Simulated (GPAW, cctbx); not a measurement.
# CoSi: what bonding does to one electron reflection, worked out

CoSi, P2_13 (no. 198), a = 4.4367 Å, b = 4.4367 Å, c = 4.4367 Å, α = 90.00°, β = 90.00°, γ = 90.00°.

| atom | mult. | x | y | z |
| --- | --- | --- | --- | --- |
| Co1 | 4 | 0.1451 | 0.1451 | 0.1451 |
| Si1 | 4 | 0.8431 | 0.8431 | 0.8431 |

The start was typed in with rough parameters and relaxed.

A DFT run (GPAW, PBE, 450 eV, 5×5×5 k-points, Fermi–Dirac width 0.1 eV, spin-polarised) gives the static X-ray structure factor of 011 as 24.591 e for the conventional cell; superposed free atoms give 24.165 e. **Problem.** Find the Fourier component V of the crystal potential and the two-beam extinction distance at 80 kV in both cases.

## Step 1: Geometry

The cell volume is Ω = 87.33 Å³ and d(011) = 3.1372 Å, so g = 1/d = 0.3188 Å⁻¹.

## Step 2: The nuclei

Electrons feel nuclei as well as electrons, so the nuclear charges are summed with the same phases.

Phase sums Σ exp(2πi h·x), turned so that the total is real and positive: Co +1.937, Si -1.841. Then F_Z = 27 × (+1.937) + 14 × (-1.841) = 26.51 e. The electron term has the same sign for this reflection.

## Step 3: Mott–Bethe

Poisson's equation, term by term, gives V = (e/4πε₀)(F_Z − F)/(πΩg²), with e/4πε₀ = 14.3996 V Å.

The prefactor is 14.3996 × 3.1372²/(π × 87.33) = 0.51655 V per electron. Free atoms: (26.51 − 24.165) × 0.51655 = 1.214 V. Crystal: (26.51 − 24.591) × 0.51655 = 0.994 V. F changes by +1.76 % and V by -18.1 %: the same 0.43 e is measured against F_Z − F = 2.3 e in place of F = 24.2 e.

## Step 4: Extinction distance

In the two-beam case ξ = 1/(λU) with U = 2γm₀eV/h², that is ξ = 150.41 V Å²/(γλV).

At 80 kV, λ = 0.04176 Å and γ = 1.1566. Free atoms: ξ = 2566 Å. Crystal: ξ = 3134 Å. The thickness fringes go as sin²(πt/ξ), so the two patterns slip by a quarter of a period when t|1/ξ₁ − 1/ξ₀| = 1/4, at t ≈ 354 nm. Thermal motion, absorption and many-beam coupling, left out here, change a real pattern.

## Step 5: Answer

V(011) is 0.99 V against 1.21 V, and ξ is 3134 against 2566 Å. Limits: static atoms, two beams.

Measured cost of the runs behind these results (CoSi), on shared hosts:

| program | run | level | atoms | k-mesh | cutoff | hardware | wall time |
| --- | --- | --- | --- | --- | --- | --- | --- |
| GPAW | relaxation | PBE, spin-polarised | 8 | 5×5×5 | 570 eV | 8 MPI ranks of Arm Neoverse N1 | 2.8 min |
| GPAW | SCF and density | PBE, spin-polarised | 8 | 5×5×5 | 450 eV | 8 MPI ranks of Arm Neoverse N1 | 37 s |
| cctbx | structure factors | – | – | – | – | 1 thread of Arm Neoverse N1 | 0.58 s |

Each time is that of one step. Some steps read the files of earlier runs, which need not all be listed here.
